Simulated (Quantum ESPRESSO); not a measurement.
## K3SeF (invented, antiperovskite type): deformation potentials from strained cells

What does a small strain do to the gap and valleys of K3SeF (invented, antiperovskite type)? The cell was relaxed beforehand at this level; its volume lies 22.5 % under that of the starting entry.

Program: Quantum ESPRESSO 7.5. Level of theory: DFT PBE, scalar-relativistic, plane waves, GBRV ultrasoft pseudopotentials. Results are calculated unless marked as measured.

**1. The structure**

The structure is cubic, space group Pm-3m (No. 221). The conventional cell has a = 6.173 Å, b = 6.173 Å, c = 6.173 Å, α = 90.00°, β = 90.00°, γ = 90.00°. Nearest to F lie 12 K at 4.36 Å. Nearest to Se lie 6 K at 3.09 Å. Nearest to K lie 2 Se at 3.09 Å. Farther neighbours and most contacts between anions are not listed.

Structure file:

```cif
data_structure
_symmetry_space_group_name_H-M 'P 1'
_symmetry_Int_Tables_number 1
_cell_length_a 6.1725
_cell_length_b 6.1725
_cell_length_c 6.1725
_cell_angle_alpha 90.000
_cell_angle_beta 90.000
_cell_angle_gamma 90.000
_cell_volume 235.18
loop_
_atom_site_label
_atom_site_type_symbol
_atom_site_fract_x
_atom_site_fract_y
_atom_site_fract_z
_atom_site_occupancy
F1 F 0.00000 0.00000 0.00000 1
Se2 Se 0.50000 0.50000 0.50000 1
K3 K 0.50000 0.50000 0.00000 1
K4 K 0.50000 0.00000 0.50000 1
K5 K 0.00000 0.50000 0.50000 1
```

**2. Ground state**

The self-consistent density of the unstrained cell, on which its band runs build.

Contents of scf.in:

```
&CONTROL
  calculation = 'scf'
  prefix      = 'x'
  outdir      = './tmp'
  pseudo_dir  = './pseudo'
  tprnfor     = .true.
  tstress     = .true.
/
&SYSTEM
  ibrav       = 0
  nat         = 5
  ntyp        = 3
  ecutwfc     = 45.0
  ecutrho     = 270.0
  occupations = 'fixed'
  nbnd        = 22
/
&ELECTRONS
  conv_thr         = 1.0d-12
  mixing_beta      = 0.7
  electron_maxstep = 100
/
ATOMIC_SPECIES
 F      18.9984  F.upf
 Se     78.9710  Se.upf
 K      39.0983  K.upf
CELL_PARAMETERS angstrom
     6.172543068    0.000000000    0.000000000
     0.000000000    6.172543068    0.000000000
     0.000000000    0.000000000    6.172543068
ATOMIC_POSITIONS crystal
 F      0.000000000   0.000000000   0.000000000
 Se     0.500000000   0.500000000   0.500000000
 K      0.500000000   0.500000000   0.000000000
 K      0.500000000   0.000000000   0.500000000
 K      0.000000000   0.500000000   0.500000000
K_POINTS automatic
 4 4 4 0 0 0
```

The run is started by

```
$ OMP_NUM_THREADS=1 mpirun -n 4 pw.x -nk 4 -in scf.in > scf.out
```

Output:

```text
Program PWSCF v.7.5

     This program is part of the open-source Quantum ESPRESSO suite
     for quantum simulation of materials; please cite
         "P. Giannozzi et al., J. Phys.:Condens. Matter 21 395502 (2009);
         "P. Giannozzi et al., J. Phys.:Condens. Matter 29 465901 (2017);
         "P. Giannozzi et al., J. Chem. Phys. 152 154105 (2020);
     in publications or presentations arising from this work. More details at

     Message from routine setup:
[...]
Total force =     0.000000     Total SCF correction =     0.000000

     Computing stress (Cartesian axis) and pressure

          total   stress  (Ry/bohr**3)                   (kbar)     P=       -1.27
[...]
0.00000000  -0.00000863   0.00000000            0.00       -1.27        0.00
   0.00000000   0.00000000  -0.00000863            0.00        0.00       -1.27

     Writing all to output data dir ./tmp/x.save/ :
     XML data file, charge density, pseudopotentials, collected wavefunctions

   JOB DONE.
[key lines of the parts left out:]
!    total energy              =    -263.50830187 Ry
convergence has been achieved in  23 iterations
```

It took 30 s on 4 MPI ranks of AMD EPYC 9R14 (Zen 4), shared host; peak memory 0.24 GiB; 2 min of CPU time.

This step gave:

```
free energy                  : -3585.2131 eV
energy per atom              : -717.0426 eV
volume per atom              : 47.04 Å³
pressure                     : -0.127 GPa
gap on the ground-state mesh : 1.902 eV
```

At this level the gap is 1.90 eV on the k-mesh of the self-consistent run, which can miss the band edges.

**3. Curvature at the band edges**

The curvature is taken from levels at small steps around each extremum, in 13 directions and at two step lengths.

Contents of bands.in:

```
&CONTROL
  verbosity = 'high'
  calculation = 'bands'
  prefix      = 'x'
  outdir      = './tmp'
  pseudo_dir  = './pseudo'
/
&SYSTEM
  nbnd = 31
  ibrav       = 0
  nat         = 5
  ntyp        = 3
  ecutwfc     = 45.0
  ecutrho     = 270.0
  occupations = 'fixed'
/
&ELECTRONS
  diago_full_acc = .true.
  diago_thr_init = 1.0d-9
  conv_thr         = 1.0d-12
  mixing_beta      = 0.7
  electron_maxstep = 100
/
ATOMIC_SPECIES
 F      18.9984  F.upf
 Se     78.9710  Se.upf
 K      39.0983  K.upf
CELL_PARAMETERS angstrom
     6.172543068    0.000000000    0.000000000
     0.000000000    6.172543068    0.000000000
     0.000000000    0.000000000    6.172543068
ATOMIC_POSITIONS crystal
 F      0.000000000   0.000000000   0.000000000
 Se     0.500000000   0.500000000   0.500000000
 K      0.500000000   0.500000000   0.000000000
 K      0.500000000   0.000000000   0.500000000
 K      0.000000000   0.500000000   0.500000000
K_POINTS crystal
 106
   0.000000000  0.000000000  0.000000000 1
   0.007859126  0.000000000  0.000000000 1
   0.000000000  0.007859126  0.000000000 1
   0.000000000  0.000000000  0.007859126 1
   0.005557241  0.005557241  0.000000000 1
   0.005557241 -0.005557241  0.000000000 1
   0.005557241  0.000000000  0.005557241 1
   0.005557241  0.000000000 -0.005557241 1
      [... 98 more points cut here ...]
```

The run is started by

```
$ OMP_NUM_THREADS=1 mpirun -n 4 pw.x -nk 4 -in bands.in > bands.out
```

Output:

```text
[banner, memory and clock lines left out]
Program PWSCF v.7.5

     Atomic positions and unit cell read from directory:
     ./tmp/x.save/

     Message from routine setup:
     using ibrav=0 with symmetry is DISCOURAGED, use correct ibrav instead

     G-vector sticks info

     bravais-lattice index     =            0
     lattice parameter (alat)  =      11.6644  a.u.
     unit-cell volume          =    1587.0441 (a.u.)^3
     number of atoms/cell      =            5
     number of atomic types    =            3
     number of electrons       =        40.00
[...]
5.2732   5.2732   6.9969   6.9987   6.9987   7.8671   7.8682

          k = 0.0000 0.0000 0.0079 (  8193 PWs)   bands (ev):

[...]
5.2732   5.2732   6.9969   6.9987   6.9987   7.8672   7.8681

     [... levels at further points cut ...]
          k = 0.0170-0.0170-0.0170 (  8169 PWs)   bands (ev):

[...]
-13.0504 -13.0503 -12.9055 -12.9045 -12.9045  -9.9249  -0.1128  -0.1128
    -0.1123   0.3113   0.3127   0.3127   2.2242   4.7744   4.7744   5.2740
     5.2745   5.2745   6.9838   6.9967   6.9967   7.8611   7.8700

     XML data file, pseudopotentials, collected wavefunctions
```

Wall time 96 s (4 MPI ranks); peak memory 0.17 GiB.

This step gave:

| Item | Value |
| --- | --- |
| gap | 1.902 eV |
| least direct gap at the extrema | 1.902 eV |

Principal masses from central differences at 0.008 and 0.03 1/Å; none where several bands meet, where no mass tensor could be fitted or where the gap at the point is too small for a parabola; 0.04 and 0.08 1/Å away from Γ, extrapolated to zero step, since the plane-wave count jumps with k. Band extrema:

```tsv
band	point	k1	k2	k3	valleys in the zone	degeneracy	E - E_VBM (eV)	direct gap there (eV)	m1 (m_e)	m2 (m_e)	m3 (m_e)	DOS mass of one valley (m_e)	conductivity mass (m_e)	non-parabolicity (1/eV)
conduction	Γ	0	0	0	1	1	1.902	1.902	0.496	0.496	0.496	0.496	0.496	-
valence	Γ	0	0	0	1	3	0	1.902	-	-	-	-	-	-
```

The refined gap is 1.902 eV, within a few meV of the value on the ground-state mesh. The valence top is threefold here, which spin–orbit coupling would split.

**4. Ground state of the strained cell: uniform, +1 %**

Uniform scaling of the cell gives the volume potentials and the stiffness against it.

The cell differs from the one that the last finished run ended in (a 6.173 → 6.234 Å, b 6.173 → 6.234 Å, c 6.173 → 6.234 Å).

scf.in, as its differences from that of step 2:

```diff
@@ -18,3 +18,3 @@
 &ELECTRONS
-  conv_thr         = 1.0d-12
+  conv_thr         = 1.0d-10
   mixing_beta      = 0.7
@@ -27,5 +27,5 @@
 CELL_PARAMETERS angstrom
-     6.172543068    0.000000000    0.000000000
-     0.000000000    6.172543068    0.000000000
-     0.000000000    0.000000000    6.172543068
+     6.234268499    0.000000000    0.000000000
+     0.000000000    6.234268499    0.000000000
+     0.000000000    0.000000000    6.234268499
 ATOMIC_POSITIONS crystal
```

The run is started by

```
$ OMP_NUM_THREADS=1 mpirun -n 4 pw.x -nk 4 -in scf.in > scf.out
```

Output:

```text
[banner, memory and clock lines left out]
Program PWSCF v.7.5

     Message from routine setup:
     using ibrav=0 with symmetry is DISCOURAGED, use correct ibrav instead

     G-vector sticks info

     bravais-lattice index     =            0
     lattice parameter (alat)  =      11.7811  a.u.
     unit-cell volume          =    1635.1331 (a.u.)^3
     number of atoms/cell      =            5
     number of atomic types    =            3
     number of electrons       =        40.00
[...]
atom    5 type  3   force =     0.00000000    0.00000000    0.00000000

     Total force =     0.000000     Total SCF correction =     0.000000

     Computing stress (Cartesian axis) and pressure

          total   stress  (Ry/bohr**3)                   (kbar)     P=       -4.20
[...]
0.00000000  -0.00002854   0.00000000            0.00       -4.20        0.00
   0.00000000   0.00000000  -0.00002854            0.00        0.00       -4.20

     XML data file, charge density, pseudopotentials, collected wavefunctions
[key lines of the parts left out:]
!    total energy              =    -263.50783856 Ry
convergence has been achieved in  15 iterations
```

Run time: 23 s. Hardware: 4 MPI ranks; peak memory 0.24 GiB; 91 s of CPU time.

The run ends at a pressure of -0.42 GPa.

**5. Strained cell: uniform, +1 %**

The levels at the band extrema in this cell.

Contents of bands.in:

```
&CONTROL
  verbosity = 'high'
  calculation = 'bands'
  prefix      = 'x'
  outdir      = './tmp'
  pseudo_dir  = './pseudo'
/
&SYSTEM
  nbnd = 29
  ibrav       = 0
  nat         = 5
  ntyp        = 3
  ecutwfc     = 45.0
  ecutrho     = 270.0
  occupations = 'fixed'
/
&ELECTRONS
  diago_full_acc = .true.
  diago_thr_init = 1.0d-9
  conv_thr         = 1.0d-10
  mixing_beta      = 0.7
  electron_maxstep = 100
/
ATOMIC_SPECIES
 F      18.9984  F.upf
 Se     78.9710  Se.upf
 K      39.0983  K.upf
CELL_PARAMETERS angstrom
     6.234268499    0.000000000    0.000000000
     0.000000000    6.234268499    0.000000000
     0.000000000    0.000000000    6.234268499
ATOMIC_POSITIONS crystal
 F      0.000000000   0.000000000   0.000000000
 Se     0.500000000   0.500000000   0.500000000
 K      0.500000000   0.500000000   0.000000000
 K      0.500000000   0.000000000   0.500000000
 K      0.000000000   0.500000000   0.500000000
K_POINTS crystal
 2
   0.000000000  0.000000000  0.000000000 1
   0.000000000  0.000000000  0.000000000 1
```

The run is started by

```
$ OMP_NUM_THREADS=1 mpirun -n 4 pw.x -nk 4 -in bands.in > bands.out
```

Output:

```text
[banner, memory and clock lines left out]
Program PWSCF v.7.5

     Atomic positions and unit cell read from directory:
     ./tmp/x.save/

     Message from routine setup:
     using ibrav=0 with symmetry is DISCOURAGED, use correct ibrav instead

     Message from routine divide_et_impera:
     suboptimal parallelization: some nodes have no k-points

     G-vector sticks info

     bravais-lattice index     =            0
     lattice parameter (alat)  =      11.7811  a.u.
     unit-cell volume          =    1635.1331 (a.u.)^3
     number of atoms/cell      =            5
[...]
-29.6962 -29.6859 -29.6859 -18.4808 -13.2606 -13.2606 -13.2606 -13.2327
   -13.2327 -13.2327 -13.0826 -13.0826 -13.0826 -10.0304  -0.1875  -0.1875
    -0.1875   0.1752   0.1752   0.1752   2.0730   4.6100   4.6100   5.1414
     5.1414   5.1414   6.7599   6.7599   6.7599

          k = 0.0000 0.0000 0.0000 (  8385 PWs)   bands (ev):

   -29.6962 -29.6859 -29.6859 -18.4808 -13.2606 -13.2606 -13.2606 -13.2327
   -13.2327 -13.2327 -13.0826 -13.0826 -13.0826 -10.0304  -0.1875  -0.1875
    -0.1875   0.1752   0.1752   0.1752   2.0730   4.6100   4.6100   5.1414
     5.1414   5.1414   6.7599   6.7599   6.7599

     XML data file, pseudopotentials, collected wavefunctions
```

The job ended after 5 s (4 MPI ranks; peak memory 0.17 GiB).

From the highest filled level of the list; bands 1 to 20 are filled. Levels at the listed points:

```tsv
k1	k2	k3	band 18 (eV)	band 19 (eV)	band 20 (eV)	band 21 (eV)	band 22 (eV)	band 23 (eV)
0	0	0	0	0	0	1.898	4.435	4.435
0	0	0	0	0	0	1.898	4.435	4.435
```

**6. Ground state of the strained cell: uniform, -1 %**

The opposite sign, so that central differences cancel the even orders.

The cell differs from the one that the last finished run ended in (a 6.234 → 6.111 Å, b 6.234 → 6.111 Å, c 6.234 → 6.111 Å).

scf.in, as its differences from that of step 4:

```diff
@@ -27,5 +27,5 @@
 CELL_PARAMETERS angstrom
-     6.234268499    0.000000000    0.000000000
-     0.000000000    6.234268499    0.000000000
-     0.000000000    0.000000000    6.234268499
+     6.110817637    0.000000000    0.000000000
+     0.000000000    6.110817637    0.000000000
+     0.000000000    0.000000000    6.110817637
 ATOMIC_POSITIONS crystal
```

The run is started by

```
$ OMP_NUM_THREADS=1 mpirun -n 4 pw.x -nk 4 -in scf.in > scf.out
```

Output:

```text
[banner, memory and clock lines left out]
Program PWSCF v.7.5

     Message from routine setup:
     using ibrav=0 with symmetry is DISCOURAGED, use correct ibrav instead

     G-vector sticks info

     bravais-lattice index     =            0
     lattice parameter (alat)  =      11.5478  a.u.
     unit-cell volume          =    1539.9073 (a.u.)^3
     number of atoms/cell      =            5
     number of atomic types    =            3
     number of electrons       =        40.00
[...]
atom    5 type  3   force =     0.00000000    0.00000000    0.00000000

     Total force =     0.000000     Total SCF correction =     0.000000

     Computing stress (Cartesian axis) and pressure

          total   stress  (Ry/bohr**3)                   (kbar)     P=        2.11
[...]
0.00000000   0.00001436   0.00000000            0.00        2.11        0.00
   0.00000000   0.00000000   0.00001436            0.00        0.00        2.11

     XML data file, charge density, pseudopotentials, collected wavefunctions
[key lines of the parts left out:]
!    total energy              =    -263.50773741 Ry
convergence has been achieved in  16 iterations
```

Wall time 21 s (4 MPI ranks); peak memory 0.23 GiB.

The run ends at a pressure of 0.21 GPa.

**7. Strained cell: uniform, -1 %**

bands.in, as its differences from that of step 5:

```diff
@@ -28,5 +28,5 @@
 CELL_PARAMETERS angstrom
-     6.234268499    0.000000000    0.000000000
-     0.000000000    6.234268499    0.000000000
-     0.000000000    0.000000000    6.234268499
+     6.110817637    0.000000000    0.000000000
+     0.000000000    6.110817637    0.000000000
+     0.000000000    0.000000000    6.110817637
 ATOMIC_POSITIONS crystal
```

The run is started by

```
$ OMP_NUM_THREADS=1 mpirun -n 4 pw.x -nk 4 -in bands.in > bands.out
```

Output:

```text
[banner, memory and clock lines left out]
Program PWSCF v.7.5

     Atomic positions and unit cell read from directory:
     ./tmp/x.save/

     Message from routine setup:
     using ibrav=0 with symmetry is DISCOURAGED, use correct ibrav instead

     Message from routine divide_et_impera:
     suboptimal parallelization: some nodes have no k-points

     G-vector sticks info

     bravais-lattice index     =            0
     lattice parameter (alat)  =      11.5478  a.u.
     unit-cell volume          =    1539.9073 (a.u.)^3
     number of atoms/cell      =            5
[...]
-29.3245 -29.3107 -29.3107 -18.3321 -12.9020 -12.9020 -12.9020 -12.8623
   -12.8623 -12.8623 -12.7212 -12.7212 -12.7212  -9.8168  -0.0339  -0.0339
    -0.0339   0.4649   0.4649   0.4649   2.3675   4.9407   4.9407   5.4093
     5.4093   5.4093   7.2466   7.2466   7.2466

          k = 0.0000 0.0000 0.0000 (  7881 PWs)   bands (ev):

   -29.3245 -29.3107 -29.3107 -18.3321 -12.9020 -12.9020 -12.9020 -12.8623
   -12.8623 -12.8623 -12.7212 -12.7212 -12.7212  -9.8168  -0.0339  -0.0339
    -0.0339   0.4649   0.4649   0.4649   2.3675   4.9407   4.9407   5.4093
     5.4093   5.4093   7.2466   7.2466   7.2466

     XML data file, pseudopotentials, collected wavefunctions
```

The job ended after 4.7 s (4 MPI ranks; peak memory 0.16 GiB).

From the highest filled level of the list; bands 1 to 20 are filled. Levels at the listed points:

```tsv
k1	k2	k3	band 18 (eV)	band 19 (eV)	band 20 (eV)	band 21 (eV)	band 22 (eV)	band 23 (eV)
0	0	0	0	0	0	1.903	4.476	4.476
0	0	0	0	0	0	1.903	4.476	4.476
```

**8. Ground state of the strained cell: along z, +1 %**

A stretch along z lowers the symmetry: it can split degenerate edges and shift valleys on the z axis against those on x and y.

The cell differs from the one that the last finished run ended in (a 6.111 → 6.173 Å, b 6.111 → 6.173 Å, c 6.111 → 6.234 Å).

scf.in, as its differences from that of step 6:

```diff
@@ -27,5 +27,5 @@
 CELL_PARAMETERS angstrom
-     6.110817637    0.000000000    0.000000000
-     0.000000000    6.110817637    0.000000000
-     0.000000000    0.000000000    6.110817637
+     6.172543068    0.000000000    0.000000000
+     0.000000000    6.172543068    0.000000000
+     0.000000000    0.000000000    6.234268499
 ATOMIC_POSITIONS crystal
```

The run is started by

```
$ OMP_NUM_THREADS=1 mpirun -n 4 pw.x -nk 4 -in scf.in > scf.out
```

Output:

```text
[banner, memory and clock lines left out]
Program PWSCF v.7.5

     Message from routine setup:
     using ibrav=0 with symmetry is DISCOURAGED, use correct ibrav instead

     G-vector sticks info

     bravais-lattice index     =            0
     lattice parameter (alat)  =      11.6644  a.u.
     unit-cell volume          =    1602.9145 (a.u.)^3
     number of atoms/cell      =            5
     number of atomic types    =            3
     number of electrons       =        40.00
[...]
atom    5 type  3   force =     0.00000000    0.00000000    0.00000000

     Total force =     0.000000     Total SCF correction =     0.000000

     Computing stress (Cartesian axis) and pressure

          total   stress  (Ry/bohr**3)                   (kbar)     P=       -2.27
[...]
0.00000000  -0.00000933   0.00000000            0.00       -1.37        0.00
   0.00000000   0.00000000  -0.00002755            0.00        0.00       -4.05

     XML data file, charge density, pseudopotentials, collected wavefunctions
[key lines of the parts left out:]
!    total energy              =    -263.50815936 Ry
convergence has been achieved in  16 iterations
```

It took 31 s on 4 MPI ranks; peak memory 0.25 GiB.

The run ends at a pressure of -0.23 GPa.

**9. Strained cell: along z, +1 %**

bands.in, as its differences from that of step 7:

```diff
@@ -28,5 +28,5 @@
 CELL_PARAMETERS angstrom
-     6.110817637    0.000000000    0.000000000
-     0.000000000    6.110817637    0.000000000
-     0.000000000    0.000000000    6.110817637
+     6.172543068    0.000000000    0.000000000
+     0.000000000    6.172543068    0.000000000
+     0.000000000    0.000000000    6.234268499
 ATOMIC_POSITIONS crystal
```

The run is started by

```
$ OMP_NUM_THREADS=1 mpirun -n 4 pw.x -nk 4 -in bands.in > bands.out
```

Output:

```text
[banner, memory and clock lines left out]
Program PWSCF v.7.5

     Atomic positions and unit cell read from directory:
     ./tmp/x.save/

     Message from routine setup:
     using ibrav=0 with symmetry is DISCOURAGED, use correct ibrav instead

     Message from routine divide_et_impera:
     suboptimal parallelization: some nodes have no k-points

     G-vector sticks info

     bravais-lattice index     =            0
     lattice parameter (alat)  =      11.6644  a.u.
     unit-cell volume          =    1602.9145 (a.u.)^3
     number of atoms/cell      =            5
[...]
-29.5968 -29.5555 -29.5482 -18.4329 -13.1566 -13.1566 -13.1331 -13.1107
   -13.1107 -13.0968 -12.9856 -12.9529 -12.9529  -9.9615  -0.1406  -0.1364
    -0.1364   0.2500   0.2769   0.2769   2.1686   4.6921   4.7443   5.2258
     5.2258   5.2353   6.8776   6.9386   6.9386

          k = 0.0000 0.0000 0.0000 (  8241 PWs)   bands (ev):

   -29.5968 -29.5555 -29.5482 -18.4329 -13.1566 -13.1566 -13.1331 -13.1107
   -13.1107 -13.0968 -12.9856 -12.9529 -12.9529  -9.9615  -0.1406  -0.1364
    -0.1364   0.2500   0.2769   0.2769   2.1686   4.6921   4.7443   5.2258
     5.2258   5.2353   6.8776   6.9386   6.9386

     XML data file, pseudopotentials, collected wavefunctions
```

The job ended after 4.9 s (4 MPI ranks; peak memory 0.17 GiB; 19 s of CPU time).

From the highest filled level of the list; bands 1 to 20 are filled. Levels at the listed points:

```tsv
k1	k2	k3	band 18 (eV)	band 19 (eV)	band 20 (eV)	band 21 (eV)	band 22 (eV)	band 23 (eV)
0	0	0	-0.0269	0	0	1.892	4.415	4.467
0	0	0	-0.0269	0	0	1.892	4.415	4.467
```

(Part 1 of 2 ends here.)

[Launcher and loader lines and one remark on files are left out of these logs.]

[Logs are printed without paths, hosts, clocks, repeated set-up lines and the standing remarks that a program may print on its own settings, such as how far it seeks lower states.]

[Hosts, paths, dates, database ids (printed as entryN), source tags and the programs' standing remarks are cut or masked in the printed files.]
